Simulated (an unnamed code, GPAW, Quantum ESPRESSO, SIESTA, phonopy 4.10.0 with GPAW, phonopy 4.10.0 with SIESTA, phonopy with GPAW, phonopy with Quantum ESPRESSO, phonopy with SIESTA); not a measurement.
# LiCa (Pm-3m): zone-centre modes from displaced atoms, part 2 of 2

Aim: the zone-centre modes of LiCa (Pm-3m) from the forces on displaced atoms, in more than one program.

Quantum ESPRESSO 7.5; DFT LDA, scalar-relativistic, plane waves, JTH PAW pseudopotentials (first level; the others are named where they enter).

So far, highest optical zone-centre mode (no LO-TO term) (cm⁻¹): step 5 (force constants by phonopy, Quantum ESPRESSO LDA (own cell)) 271.

The structure was built from a prototype and need not be the compound's stable phase.

## 8. From forces to phonons, GPAW LDA (own cell)

Level of this step: DFT LDA, scalar-relativistic, plane waves, GPAW PAW setups (phonopy 4.10.0 with GPAW).

phonons.py reads:

```python
import numpy as np
import phonopy

ph = phonopy.load('phonopy_disp.yaml', produce_fc=False, is_nac=False)
f = np.load('forces.npy')
ph.forces = f - f.mean(axis=1, keepdims=True)
ph.produce_force_constants()
ph.symmetrize_force_constants()
ph.run_qpoints([[0, 0, 0]])
print('THz', np.round(ph.qpoints.frequencies[0], 3))
ph.set_irreps([0, 0, 0], degeneracy_tolerance=0.05)
ph.show_irreps()
```

Launch:

```
python phonons.py
```

The log of the run:

```text
THz [-0.    -0.     0.     8.073  8.073  8.073]

-------------------------------
  Irreducible representations
-------------------------------
q-point: [0. 0. 0.]
Point group: m-3m
Point group at q-point: m-3m

Original rotation matrices:

     1         2         3         4         5         6
 --------  --------  --------  --------  --------  --------
  1  0  0  -1  0  0   0 -1  0   0  1  0  -1  0  0   1  0  0
  0  1  0   0 -1  0   1  0  0  -1  0  0   0 -1  0   0  1  0
  0  0  1   0  0 -1   0  0  1   0  0 -1   0  0  1   0  0 -1

     7         8         9        10        11        12
 --------  --------  --------  --------  --------  --------
  0  1  0   0 -1  0   1  0  0  -1  0  0   0 -1  0   0  1  0
 -1  0  0   1  0  0   0 -1  0   0  1  0  -1  0  0   1  0  0
  0  0  1   0  0 -1   0  0 -1   0  0  1   0  0 -1   0  0  1

    13        14        15        16        17        18
 --------  --------  --------  --------  --------  --------
 -1  0  0   1  0  0   0  1  0   0 -1  0   0  0  1   0  0 -1
  0  1  0   0 -1  0   1  0  0  -1  0  0   1  0  0  -1  0  0
  0  0 -1   0  0  1   0  0 -1   0  0  1   0  1  0   0 -1  0

    19        20        21        22        23        24
 --------  --------  --------  --------  --------  --------
  0  0  1   0  0 -1   0  0  1   0  0 -1   0  0  1   0  0 -1
  0 -1  0   0  1  0  -1  0  0   1  0  0   0  1  0   0 -1  0
  1  0  0  -1  0  0   0 -1  0   0  1  0  -1  0  0   1  0  0

    25        26        27        28        29        30
 --------  --------  --------  --------  --------  --------
  0  0 -1   0  0  1   0  0 -1   0  0  1   0  0 -1   0  0  1
  1  0  0  -1  0  0   0 -1  0   0  1  0  -1  0  0   1  0  0
  0 -1  0   0  1  0  -1  0  0   1  0  0   0  1  0   0 -1  0

    31        32        33        34        35        36
 --------  --------  --------  --------  --------  --------
  0  0 -1   0  0  1   0  1  0   0 -1  0   1  0  0  -1  0  0
[...]
37        38        39        40        41        42
 --------  --------  --------  --------  --------  --------
[...]
43        44        45        46        47        48
 --------  --------  --------  --------  --------  --------
[...]
Transformation matrix:

 1.000  0.000  0.000
 0.000  1.000  0.000
 0.000  0.000  1.000

Rotation matrices after transformation matrix:

     E         i        C4        S4       C4^2       sgh
 --------  --------  --------  --------  --------  --------
[...]
C4        S4       C4^2       sgh       C2        sgd
 --------  --------  --------  --------  --------  --------
[...]
C4^2       sgh       C2        sgd       C3        S6
 --------  --------  --------  --------  --------  --------
[...]
C2        sgd       C3        S6        C4        S4
 --------  --------  --------  --------  --------  --------
[...]
C3        S6        C2        sgd       C3        S6
 --------  --------  --------  --------  --------  --------
[...]
C4        S4        C3        S6        C4        S4
 --------  --------  --------  --------  --------  --------
[...]
0  1  0   0 -1  0   0  0  1   0  0 -1   0  0  1   0  0 -1
  1  0  0  -1  0  0   1  0  0  -1  0  0   0 -1  0   0  1  0

    C3        S6        C2        sgd       C3        S6
 --------  --------  --------  --------  --------  --------
  0 -1  0   0  1  0  -1  0  0   1  0  0   0 -1  0   0  1  0
  0  0  1   0  0 -1   0  0  1   0  0 -1   0  0 -1   0  0  1
 -1  0  0   1  0  0   0  1  0   0 -1  0   1  0  0  -1  0  0

    C2        sgd       C3        S6        C4        S4
 --------  --------  --------  --------  --------  --------
 -1  0  0   1  0  0   0  1  0   0 -1  0   1  0  0  -1  0  0
  0  0 -1   0  0  1   0  0 -1   0  0  1   0  0 -1   0  0  1
  0 -1  0   0  1  0  -1  0  0   1  0  0   0  1  0   0 -1  0

Character table:

  1 (  -0.000): T1u
    ( 3,   0.0) ( 3, 180.0) ( 1,   0.0) ( 1, 180.0) ( 1, 180.0) ( 1,   0.0)
    ( 1,   0.0) ( 1, 180.0) ( 1, 180.0) ( 1,   0.0) ( 1, 180.0) ( 1,   0.0)
    ( 1, 180.0) ( 1,   0.0) ( 1, 180.0) ( 1,   0.0) ( 0,   0.0) ( 0,   0.0)
    ( 1, 180.0) ( 1,   0.0) ( 0,   0.0) ( 0,   0.0) ( 1,   0.0) ( 1, 180.0)
    ( 0,   0.0) ( 0,   0.0) ( 1, 180.0) ( 1,   0.0) ( 0,   0.0) ( 0,   0.0)
    ( 1,   0.0) ( 1, 180.0) ( 0,   0.0) ( 0,   0.0) ( 1,   0.0) ( 1, 180.0)
    ( 0,   0.0) ( 0,   0.0) ( 1, 180.0) ( 1,   0.0) ( 0,   0.0) ( 0,   0.0)
    ( 1, 180.0) ( 1,   0.0) ( 0,   0.0) ( 0,   0.0) ( 1,   0.0) ( 1, 180.0)

  4 (   8.073): T1u
    ( 3,   0.0) ( 3, 180.0) ( 1,   0.0) ( 1, 180.0) ( 1, 180.0) ( 1,   0.0)
    ( 1,   0.0) ( 1, 180.0) ( 1, 180.0) ( 1,   0.0) ( 1, 180.0) ( 1,   0.0)
    ( 1, 180.0) ( 1,   0.0) ( 1, 180.0) ( 1,   0.0) ( 0,   0.0) ( 0,   0.0)
    ( 1, 180.0) ( 1,   0.0) ( 0,   0.0) ( 0,   0.0) ( 1,   0.0) ( 1, 180.0)
    ( 0,   0.0) ( 0,   0.0) ( 1, 180.0) ( 1,   0.0) ( 0,   0.0) ( 0,   0.0)
    ( 1,   0.0) ( 1, 180.0) ( 0,   0.0) ( 0,   0.0) ( 1,   0.0) ( 1, 180.0)
    ( 0,   0.0) ( 0,   0.0) ( 1, 180.0) ( 1,   0.0) ( 0,   0.0) ( 0,   0.0)
    ( 1, 180.0) ( 1,   0.0) ( 0,   0.0) ( 0,   0.0) ( 1,   0.0) ( 1, 180.0)
```

Worked out from the results:

```
highest optical zone-centre mode (no LO-TO term) : 269.3 cm⁻¹
lowest optical zone-centre mode                  : 269.3 cm⁻¹
```

No LO-TO term; unit eigenvectors of the mass-weighted matrix. Modes at Γ, with each element's share of the kinetic energy:

```csv
mode,frequency (cm⁻¹),symmetry,Ca %,Li %
1,0.0,T1u,85,15
2,0.0,T1u,85,15
3,0.0,T1u,85,15
4,269.3,T1u,15,85
5,269.3,T1u,15,85
6,269.3,T1u,15,85
```

The highest optical mode goes from 270.5 cm⁻¹ in the first level to 269.3 cm⁻¹, in a cell 0.7 % larger.

## 9. Side by side: Quantum ESPRESSO LDA JTH PAW 50 (own cell) and GPAW LDA 650 (own cell)

Modes are matched by rank at each shared wavevector, so modes of unlike symmetry can be paired where their order differs.

Numbers from this step:

- root-mean-square difference: 1.23 cm⁻¹
- largest difference: 1.23 cm⁻¹

Mode numbers are those of the first run; the acoustic modes at Γ are left out. Frequencies side by side, by row:

```csv
q (reciprocal lattice),mode,Quantum ESPRESSO LDA JTH PAW 50 (own cell) (cm⁻¹),GPAW LDA 650 (own cell) (cm⁻¹)
0 0 0,4,270.5,269.3
0 0 0,5,270.5,269.3
0 0 0,6,270.5,269.3
```

The largest difference on the solved modes is 1.23 cm⁻¹, 0.45 % of the first level's highest frequency.

## 10. Forces on displaced atoms, SIESTA PBEsol SZP

Strictly confined atomic orbitals (SZP) keep the basis small; forces then carry an error of the basis and a ripple from the real-space grid.

This step: DFT PBEsol, numerical atomic orbitals (SZP), PseudoDojo norm-conserving pseudopotentials converted to PSML (SIESTA 5.4.2).

forces.py reads:

```python
import os
import numpy as np
from ase.io import read, write
from ase.units import Rydberg
from ase.calculators.siesta import Siesta
from ase.calculators.siesta.parameters import Species
from glob import glob

def calculator(label):
    return Siesta(label='siesta', directory=label, command='mpirun -n 4 siesta < PREFIX.fdf > PREFIX.out', xc='PBEsol', basis_set='SZP',
                  energy_shift=0.002 * Rydberg, mesh_cutoff=800 * Rydberg, spin='non-polarized', pseudo_path=os.path.abspath('pseudo'), symlink_pseudos=True,
                  species=[Species(symbol=e, basis_set='SZP', pseudopotential=e + '.psml') for e in ['Ca', 'Li']],
                  fdf_arguments={'kgrid.MonkhorstPack': ['12 0 0 0.0', '0 12 0 0.0', '0 0 12 0.0'], 'SCF.DM.Tolerance': 1e-6, 'MaxSCFIterations': 200, 'SCF.MustConverge': True,
                                 'ElectronicTemperature': '0.1 eV', 'SCF.Mixer.Weight': 0.2, 'SCF.Mixer.History': 8, 'Diag.ParallelOverK': True, 'PAO.Polarization.NonPerturbative': True,
                                 'Grid.CellSampling': ['0.5 0.5 0.0', '0.5 0.0 0.5', '0.0 0.5 0.5']})

forces = []
for name in sorted(glob('POSCAR-*')):
    atoms = read(name, format='vasp')
    atoms.calc = calculator(name.replace('POSCAR', 'disp'))
    forces.append(atoms.get_forces())
    print(name, 'energy', round(atoms.get_potential_energy(), 6), 'eV  largest force', round(float(abs(forces[-1]).max()), 5), 'eV/A', flush=True)
np.save('forces.npy', np.array(forces))
```

POSCAR reads:

```
Ca Li
 1.0000000000000000
     3.8623577000000000    0.0000000000000000    0.0000000000000000
     0.0000000000000000    3.8623577000000000    0.0000000000000000
     0.0000000000000000    0.0000000000000000    3.8623577000000000
 Ca  Li 
   1   1
Direct
  0.0000000000000000  0.0000000000000000  0.0000000000000000
  0.4999999999999999  0.4999999999999999  0.4999999999999999
```

displace.py reads:

```python
import phonopy
from phonopy.interface.calculator import read_crystal_structure, write_supercells_with_displacements

cell, info = read_crystal_structure('POSCAR', interface_mode='vasp')
ph = phonopy.Phonopy(cell, supercell_matrix=[1, 1, 1], primitive_matrix='P')
ph.generate_displacements(distance=0.03)
write_supercells_with_displacements('vasp', ph.supercell, ph.supercells_with_displacements)
ph.save('phonopy_disp.yaml')
print(len(ph.supercells_with_displacements), 'displaced supercells of', len(ph.supercell), 'atoms')
```

Launch:

```
python displace.py
python forces.py
```

The log of the run:

```text
POSCAR-001 energy -1245.137767 eV  largest force 0.05885 eV/A
POSCAR-002 energy -1245.137767 eV  largest force 0.05883 eV/A
```

Numbers from this step:

```yaml
net_force_left_over_by_displaced_cell: 2.00e-5, 1.00e-5 eV/Å
```

The largest force component is 0.059 eV/Å.

## 11. From forces to phonons, SIESTA PBEsol SZP

phonons.py is that of step 8.

Launch:

```
python phonons.py
```

The log of the run:

```text
THz [-0.    -0.     0.     9.001  9.001  9.001]

-------------------------------
  Irreducible representations
-------------------------------
q-point: [0. 0. 0.]
Point group: m-3m
Point group at q-point: m-3m

Original rotation matrices:

     1         2         3         4         5         6
 --------  --------  --------  --------  --------  --------
  1  0  0  -1  0  0   0 -1  0   0  1  0  -1  0  0   1  0  0
  0  1  0   0 -1  0   1  0  0  -1  0  0   0 -1  0   0  1  0
  0  0  1   0  0 -1   0  0  1   0  0 -1   0  0  1   0  0 -1

     7         8         9        10        11        12
 --------  --------  --------  --------  --------  --------
[...]
13        14        15        16        17        18
 --------  --------  --------  --------  --------  --------
[...]
37        38        39        40        41        42
[...]
43        44        45        46        47        48
[...]
Transformation matrix:

 1.000  0.000  0.000
 0.000  1.000  0.000
 0.000  0.000  1.000

[...]
C4        S4       C4^2       sgh       C2        sgd
[...]
C4^2       sgh       C2        sgd       C3        S6
[...]
C2        sgd       C3        S6        C4        S4
[...]
C3        S6        C2        sgd       C3        S6
[...]
C4        S4        C3        S6        C4        S4
[...]
C3        S6        C2        sgd       C3        S6
 --------  --------  --------  --------  --------  --------
[...]
C2        sgd       C3        S6        C4        S4
 --------  --------  --------  --------  --------  --------
[...]
0  0 -1   0  0  1   0  0 -1   0  0  1   0  0 -1   0  0  1
  0 -1  0   0  1  0  -1  0  0   1  0  0   0  1  0   0 -1  0

Character table:

  1 (  -0.000): T1u
    ( 3,   0.0) ( 3, 180.0) ( 1,   0.0) ( 1, 180.0) ( 1, 180.0) ( 1,   0.0)
    ( 1,   0.0) ( 1, 180.0) ( 1, 180.0) ( 1,   0.0) ( 1, 180.0) ( 1,   0.0)
    ( 1, 180.0) ( 1,   0.0) ( 1, 180.0) ( 1,   0.0) ( 0,   0.0) ( 0,   0.0)
[...]
4 (   9.001): T1u
[...]
( 0,   0.0) ( 0,   0.0) ( 1, 180.0) ( 1,   0.0) ( 0,   0.0) ( 0,   0.0)
    ( 1, 180.0) ( 1,   0.0) ( 0,   0.0) ( 0,   0.0) ( 1,   0.0) ( 1, 180.0)
```

Numbers from this step:

```yaml
highest_optical_zone_centre_mode_no_lo_to_term: 300.2 cm⁻¹
lowest_optical_zone_centre_mode: 300.2 cm⁻¹
```

No LO-TO term; unit eigenvectors of the mass-weighted matrix. Modes at Γ, with each element's share of the kinetic energy:

```csv
mode,frequency (cm⁻¹),symmetry,Ca %,Li %
1,0.0,T1u,85,15
2,0.0,T1u,85,15
3,0.0,T1u,85,15
4,300.2,T1u,15,85
5,300.2,T1u,15,85
6,300.2,T1u,15,85
```

The highest optical mode goes from 271 cm⁻¹ in the first level to 300 cm⁻¹ in the same cell, which was relaxed with LDA and not with PBEsol.

## 12. The two compared: Quantum ESPRESSO LDA JTH PAW 50 (own cell) and SIESTA PBEsol SZP

Worked out from the results:

```
root-mean-square difference : 29.72 cm⁻¹
largest difference          : 29.72 cm⁻¹
```

Optical modes, paired by symmetry label. Frequencies side by side, by row:

```csv
q (reciprocal lattice),mode,Quantum ESPRESSO LDA JTH PAW 50 (own cell) (cm⁻¹),SIESTA PBEsol SZP (cm⁻¹)
0 0 0,4,270.5,300.2
0 0 0,5,270.5,300.2
0 0 0,6,270.5,300.2
```

The largest difference on the solved modes is 29.7 cm⁻¹, 11 % of the first level's highest frequency, on a mode that goes from 271 to 300 cm⁻¹.

## 13. The ladder

Results are set side by side.

Optical modes at the zone centre, no LO-TO term. Levels:

```csv
level,volume (Å³/atom),highest (cm⁻¹),median (cm⁻¹),lowest optical (cm⁻¹),imaginary modes
Quantum ESPRESSO LDA JTH PAW 50 (own cell),28.81,270.5,270.5,270.5,0
GPAW LDA 650 (own cell),29.01,269.3,269.3,269.3,0
SIESTA PBEsol SZP,28.81,300.2,300.2,300.2,0
```

The highest mode spans 269.3 to 300.2 cm⁻¹ over the rows.

## 14. Results

| Quantity | Value |
| --- | --- |
| space group after relaxation | Pm-3m |
| highest and lowest optical mode, Quantum ESPRESSO LDA JTH PAW 50 (own cell) | 270 and 270 cm⁻¹ |
| highest and lowest optical mode, GPAW LDA 650 (own cell) | 269 and 269 cm⁻¹ |
| highest and lowest optical mode, SIESTA PBEsol SZP | 300 and 300 cm⁻¹ |
| highest optical zone-centre mode (no LO-TO term) (first level) | 270.5 cm⁻¹ |

**Reading.** With Quantum ESPRESSO LDA the optical modes of LiCa at the zone centre lie at 271 cm⁻¹, so it is stable at Γ. In the first level's cell, SIESTA PBEsol SZP misses Quantum ESPRESSO LDA JTH PAW 50 by 11 % of its highest frequency (root mean square). Each in its own relaxed cell, GPAW LDA 650 misses Quantum ESPRESSO LDA JTH PAW 50 by 0.45 % of its highest frequency (root mean square). GPAW LDA 650 (own cell) and SIESTA PBEsol SZP stand 11 % apart by the same measure. Where modes are paired by rank, a crossing of modes can hide larger changes than these shares show. No row of the table has an imaginary mode at the zone centre; other wavevectors were not solved. These are harmonic frequencies at zero temperature: anharmonic shifts and linewidths and thermal expansion are left out. In a metal the frequencies hang on the k mesh and the smearing, most of all near Kohn anomalies. The runs are without spin polarisation, although the cell has an odd electron count or an open d or f shell, so a magnetic state was not tested. The unnamed code's run uses PAW files made for PBE under another functional. The structure is a hypothetical one, built on a prototype. The electrons are smeared by 0.1 eV in the forces, which acts like an electron temperature; in a metal or semimetal, modes can move by several per cent with it and with the k mesh.

[Host names and launcher messages were left out of these logs when they were recorded.]

[Logs are printed without paths, hosts, clocks, repeated set-up lines and the standing remarks that a program may print on its own settings, such as how far it seeks lower states.]

[Hosts, paths, dates, database ids (printed as entryN), source tags and the programs' standing remarks are cut or masked in the printed files.]
